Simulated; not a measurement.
# B on Mg(0001): change of the work function, part 2 of 2

Wanted: Δφ(θ) for B/Mg(0001), starting from the fcc site.

Plane-wave DFT, PBE, built-in PAW.

So far, work function, upper face (eV): step 2 (the clean slab) 3.79; step 3 (37 atoms, coverage 0.111 ML, cell 3x3) 3.71; step 4 (17 atoms, coverage 0.25 ML, cell 2x2) 4.35.

## Step 5: The covered slab, k-mesh 6×6×1, coverage 0.5 ML

System of this step: B/Mg(0001). The cell holds 18 atoms: 16 Mg and 2 B. Cell: a = 6.420 Å, b = 6.420 Å, c = 27.240 Å, α = 90.0°, β = 90.0°, γ = 60.0°. Vacuum lies along c.

Input file input.yaml:

```yaml
crystal:
  lattice:
    - [6.4199999999, 0.0, 0.0]
    - [3.21, 5.5598830922, 0.0]
    - [0.0, 0.0, 27.2396871368]
  atoms:
    - { symbol: Mg, position: [0.3333333333, 0.3333333333, 0.3304002706] }
    - { symbol: Mg, position: [0.0, 0.0, 0.4260885942] }
    - { symbol: Mg, position: [0.3333333333, 0.3333333333, 0.5219640521] }
    - { symbol: Mg, position: [0.0, 0.0, 0.6185183663] }
    - { symbol: Mg, position: [0.3333333333, 0.8333333333, 0.3304002706] }
    - { symbol: Mg, position: [0.0, 0.5, 0.4260885942] }
    - { symbol: Mg, position: [0.3333333333, 0.8333333333, 0.5219640521] }
    - { symbol: Mg, position: [0.0, 0.5, 0.6185183663] }
    - { symbol: Mg, position: [0.8333333333, 0.3333333333, 0.3304002706] }
    - { symbol: Mg, position: [0.5, 0.0, 0.4260885942] }
    - { symbol: Mg, position: [0.8333333333, 0.3333333333, 0.5219640521] }
    - { symbol: Mg, position: [0.5, 0.0, 0.6185183663] }
    - { symbol: Mg, position: [0.8333333333, 0.8333333333, 0.3304002706] }
    - { symbol: Mg, position: [0.5, 0.5, 0.4260885942] }
    - { symbol: Mg, position: [0.8333333333, 0.8333333333, 0.5219640521] }
    - { symbol: Mg, position: [0.5, 0.5, 0.6185183663] }
    - { symbol: B, position: [0.1666666667, 0.1666666667, 0.6695997294] }
    - { symbol: B, position: [0.6666666667, 0.1666666667, 0.6695997294] }
kpoints:
  mp_grid: { grid: [6, 6, 1] }
hamiltonian:
  xc: pbe
scf:
  occupations: { method: fermi_dirac, width: 0.1 }
  convergence: { dr2_threshold: 1.0e-08 }
efield:
  axis: 3
  dipole_correction: true
  ramp_position: 0.97
  ramp_width: 0.06
relax:
  f_tol: 0.02
  max_steps: 60
  constraints: [{ sites: [0, 1, 4, 5, 8, 9, 12, 13] }]
output:
  dos: { projected: true, e_range: [-8, 4] }
  write_potential: true
  write_density: true
  volumetric_format: npy
  elf: true
```

Launch:

```bash
> dft run input.yaml --threads 4 --pin off --max-ram 16384MiB --backend cpu --events-out ev --progress --plain --runs-dir out
```

The job ended after 7.3 min (4 threads of Arm Neoverse V1, shared host; peak memory 2.7 GiB; 28 min of CPU time).

Relaxation path:

```csv
step,energy less that of the first step (eV),largest force component (eV/Å)
1,0.0000,0.2759
2,-0.0490,0.3886
3,-0.0836,0.1489
4,-0.1222,0.0885
5,-0.1333,0.0217
6,-0.1353,0.0237
7,-0.1405,0.0353
8,-0.1462,0.1219
9,-0.1534,0.1041
10,-0.1553,0.1901
11,-0.1722,0.0884
12,-0.1763,0.0322
13,-0.1783,0.0059
14,-0.1791,0.0108
15,-0.1794,0.0062
16,-0.1796,0.0061
```

The run keeps the 4 symmetry operations that it works with, so distortions that break them were not tested.

The atoms that moved most (Å):

```csv
atom,dx,dy,dz,length
B18,0.000,-1.108,-0.228,1.131
B17,0.000,-1.108,-0.228,1.131
Mg8,0.000,-0.664,0.832,1.064
Mg16,0.000,-0.664,0.832,1.064
Mg12,0.000,-1.010,-0.279,1.048
Mg4,0.000,-1.010,-0.279,1.048
Mg3,0.000,0.012,0.338,0.338
Mg11,0.000,0.012,0.338,0.338
```

The relaxed structure:

```cif
data_structure
_symmetry_space_group_name_H-M 'P 1'
_symmetry_Int_Tables_number 1
_cell_length_a 6.4200
_cell_length_b 6.4200
_cell_length_c 27.2397
_cell_angle_alpha 90.000
_cell_angle_beta 90.000
_cell_angle_gamma 60.000
_cell_volume 972.31
loop_
_atom_site_label
_atom_site_type_symbol
_atom_site_fract_x
_atom_site_fract_y
_atom_site_fract_z
_atom_site_occupancy
Mg1 Mg 0.33333 0.33333 0.33040 1
Mg2 Mg 0.00000 0.00000 0.42609 1
Mg3 Mg 0.33227 0.33546 0.53436 1
Mg4 Mg 0.09085 0.81829 0.60826 1
Mg5 Mg 0.33333 0.83333 0.33040 1
Mg6 Mg 0.00000 0.50000 0.42609 1
Mg7 Mg 0.33255 0.83491 0.51531 1
Mg8 Mg 0.05969 0.38062 0.64906 1
Mg9 Mg 0.83333 0.33333 0.33040 1
Mg10 Mg 0.50000 0.00000 0.42609 1
Mg11 Mg 0.83227 0.33546 0.53436 1
Mg12 Mg 0.59085 0.81829 0.60826 1
Mg13 Mg 0.83333 0.83333 0.33040 1
Mg14 Mg 0.50000 0.50000 0.42609 1
Mg15 Mg 0.83255 0.83491 0.51531 1
Mg16 Mg 0.55969 0.38062 0.64906 1
B17 B 0.26633 0.96735 0.66123 1
B18 B 0.76633 0.96735 0.66123 1
```

The relaxation took 16 steps and lowered the energy by 0.18 eV; the largest force on the free atoms ends at 0.0061 eV/Å.

The covered face has 4.43 eV, +0.64 eV against the clean one; the bare back face has moved by -0.11 eV, a measure of how thin the slab is.

## Step 6: The covered slab, k-mesh 12×12×1, coverage 1 ML

System of this step: B/Mg(0001). The cell holds 5 atoms: 4 Mg and 1 B. Cell: a = 3.210 Å, b = 3.210 Å, c = 27.240 Å, α = 90.0°, β = 90.0°, γ = 60.0°. Vacuum lies along c.

input.yaml, the sections that differ from step 5:

```yaml
crystal:
  lattice:
    - [3.21, 0.0, 0.0]
    - [1.605, 2.7799415461, 0.0]
    - [0.0, 0.0, 27.2396871368]
  atoms:
    - { symbol: Mg, position: [0.6666666667, 0.6666666667, 0.3304002706] }
    - { symbol: Mg, position: [0.0, 0.0, 0.4260885942] }
    - { symbol: Mg, position: [0.6666666667, 0.6666666667, 0.5219640521] }
    - { symbol: Mg, position: [0.0, 0.0, 0.6185183663] }
    - { symbol: B, position: [0.3333333333, 0.3333333333, 0.6695997294] }
kpoints:
  mp_grid: { grid: [12, 12, 1] }
relax:
  f_tol: 0.02
  max_steps: 60
  constraints: [{ sites: [0, 1] }]
output:
  write_potential: true
  write_density: true
  volumetric_format: npy
# hamiltonian, scf, efield: as in step 5
```

Elapsed: 7.4 s, on 4 threads; peak memory 0.51 GiB.

The steps of the relaxation:

```csv
step,energy less that of the first step (eV),largest force component (eV/Å)
1,0.0000,0.4907
2,-0.0268,0.2279
3,-0.0351,0.0123
```

Forces are held to the 6 operations that the run works with; a distortion that breaks them can't arise in this run.

The atoms that moved most (Å):

```csv
atom,dx,dy,dz,length
B5,0.000,0.000,0.151,0.151
Mg3,0.000,0.000,-0.013,0.013
Mg4,0.000,0.000,0.007,0.007
```

The relaxed structure:

```cif
data_structure
_symmetry_space_group_name_H-M 'P 1'
_symmetry_Int_Tables_number 1
_cell_length_a 3.2100
_cell_length_b 3.2100
_cell_length_c 27.2397
_cell_angle_alpha 90.000
_cell_angle_beta 90.000
_cell_angle_gamma 60.000
_cell_volume 243.08
loop_
_atom_site_label
_atom_site_type_symbol
_atom_site_fract_x
_atom_site_fract_y
_atom_site_fract_z
_atom_site_occupancy
Mg1 Mg 0.66667 0.66667 0.33040 1
Mg2 Mg 0.00000 0.00000 0.42609 1
Mg3 Mg 0.66667 0.66667 0.52149 1
Mg4 Mg 0.00000 0.00000 0.61877 1
B5 B 0.33333 0.33333 0.67514 1
```

The relaxation took 3 steps and lowered the energy by 0.035 eV; the largest force on the free atoms ends at 0.012 eV/Å.

The covered face has 5.55 eV, +1.76 eV against the clean one; the bare back face has moved by -0.04 eV, a measure of how thin the slab is.

## Step 7: Work function against coverage

This step: plane-wave DFT, PBE, built-in PAW; work function against coverage.

The runs are now put side by side.

This step gave:

```
work function of the clean face     : 3.787 eV
largest change of the work function : 1.761 eV
```

Work function of the covered face against coverage:

```csv
coverage (adsorbates/nm²),work function of the covered face (eV)
0.00,3.79
1.25,3.71
2.80,4.35
5.60,4.43
11.21,5.55
```

The dipole per adsorbate comes from the change of the cell's dipole. Coverage, by row:

```csv
coverage (1/nm²),coverage (ML),work function (eV),change (eV),"dipole per adsorbate, positive end outwards (debye)",mean height of the added atoms over the highest substrate atom (Å)
1.245,0.1111,3.707,-0.08063,0.142,-1.22
2.802,0.25,4.355,0.5675,-0.639,0.9122
5.603,0.5,4.429,0.6417,-0.357,0.3315
11.21,1,5.548,1.761,-0.427,1.536
```

## Step 8: What came out

* work function of the clean face: 3.79 eV
* work function at 0.11 ML: 3.71 eV
* work function at 0.25 ML: 4.35 eV
* work function at 0.5 ML: 4.43 eV
* work function at 1 ML: 5.55 eV
* dipole per adsorbate at 0.11 ML, positive end outwards: 0.14 D

At the lowest coverage B changes the work function of Mg(0001) by under 0.15 eV, within the error of so thin a slab; the largest change, +1.76 eV, comes at higher coverage. At some coverage the adsorbate ends level with or under the highest substrate atom. The slab has 4 layers, at the tabulated experimental lattice constant, one starting site was run, and quantum-size effects of a slab this thin can reach one or two tenths of an eV.

[Logs are printed without paths, hosts, clocks, repeated set-up lines and the standing remarks that a program may print on its own settings, such as how far it seeks lower states.]

[Hosts, paths, dates, database ids (printed as entryN), source tags and the programs' standing remarks are cut or masked in the printed files.]

[Maps of the electrostatic potential energy from the program leave out the sawtooth potential of an applied field or a dipole correction, so their vacuum need not be flat; planar profiles and work functions include it.]
